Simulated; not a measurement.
# arsenene bilayer, AB: dipole of the cell against applied field, fitted and tested on a withheld row

System: arsenene bilayer, AB, 4 As in the cell. Cell as run: a = 3.669, b = 3.669, c = 22.926 Å, angles 90.0, 90.0, 120.0°, 4 atoms. From the study “Arsenene bilayer (AB) in a perpendicular field”.

Method: plane-wave DFT, PBE-D3(BJ), built-in PAW; response to a field along the normal, atoms held. Semilocal functionals give gaps that are too small, and excitons are not included. Spin-orbit coupling is left out.

Results; the value marked ? is withheld:

| applied field (V/Å) | dipole of the cell (e·Å) |
| --- | --- |
| -0.2 | -0.0960 |
| -0.1 | -0.0480 |
| 0 | 0.0000 |
| 0.1 | ? |
| 0.2 | 0.0960 |
| 0.35 | 0.1681 |

Choose a law, fit it, and give the withheld dipole of the cell (applied field = 0.1 V/Å).

**Law.** In a weak field the induced dipole is proportional to the field, so the points should lie on a straight line whose intercept is the permanent dipole. In symbols, p = c0 + c1 F, with dipole of the cell in e·Å.

**Fit.** Least squares on 5 rows: the means are 0.05 for F and 0.02402 for the value; the sums about the means are Sxx = 0.2 and Sxy = 0.09603. So c1 = Sxy/Sxx = 0.48015 and c0 = 0.02402 − c1 × 0.05 = 1.2500e-5.

| applied field (V/Å) | computed | fit | computed − fit |
| --- | --- | --- | --- |
| -0.2 | -0.0960 | -0.09602 | 0.00002 |
| -0.1 | -0.0480 | -0.04800 | 0.00000 |
| 0 | 0.0000 | 0.00001 | -0.00001 |
| 0.2 | 0.0960 | 0.09604 | -0.00004 |
| 0.35 | 0.1681 | 0.16806 | 0.00004 |

The slope, 0.48 e Å²/V, is the response of the cell; times 14.40 eV Å it is a polarisability volume α of 6.91 Å³. Over the cell's area of 11.66 Å², 4πα/A = 7.45 Å, which in a slab model is d (1 − 1/ε).

**Prediction.** At applied field = 0.1 V/Å the law predicts 0.04803 e·Å. The computed value is 0.0480 e·Å, within one unit of its last digit of the prediction. The row lies between fitted rows, so this is an interpolation. The miss is of the size of the rounding of the printed values.

Wall times in the study that this comes from, which may hold more runs than are used here (PBE-D3(BJ), As, 4 atoms, k-mesh 18×18×1, cutoff 420 eV), all on 4 threads of Arm Neoverse N1, shared host:

| run | runs | wall time |
| --- | --- | --- |
| SCF, bands and DOS | 2 | 41 to 46 s each |
| SCF and bands | 4 | 26 to 29 s each |

[Hosts, paths, dates, database ids (printed as entryN), source tags and the programs' standing remarks are cut or masked in the printed files.]

[Maps of the electrostatic potential energy from the program leave out the sawtooth potential of an applied field or a dipole correction, so their vacuum need not be flat; planar profiles and work functions include it.]
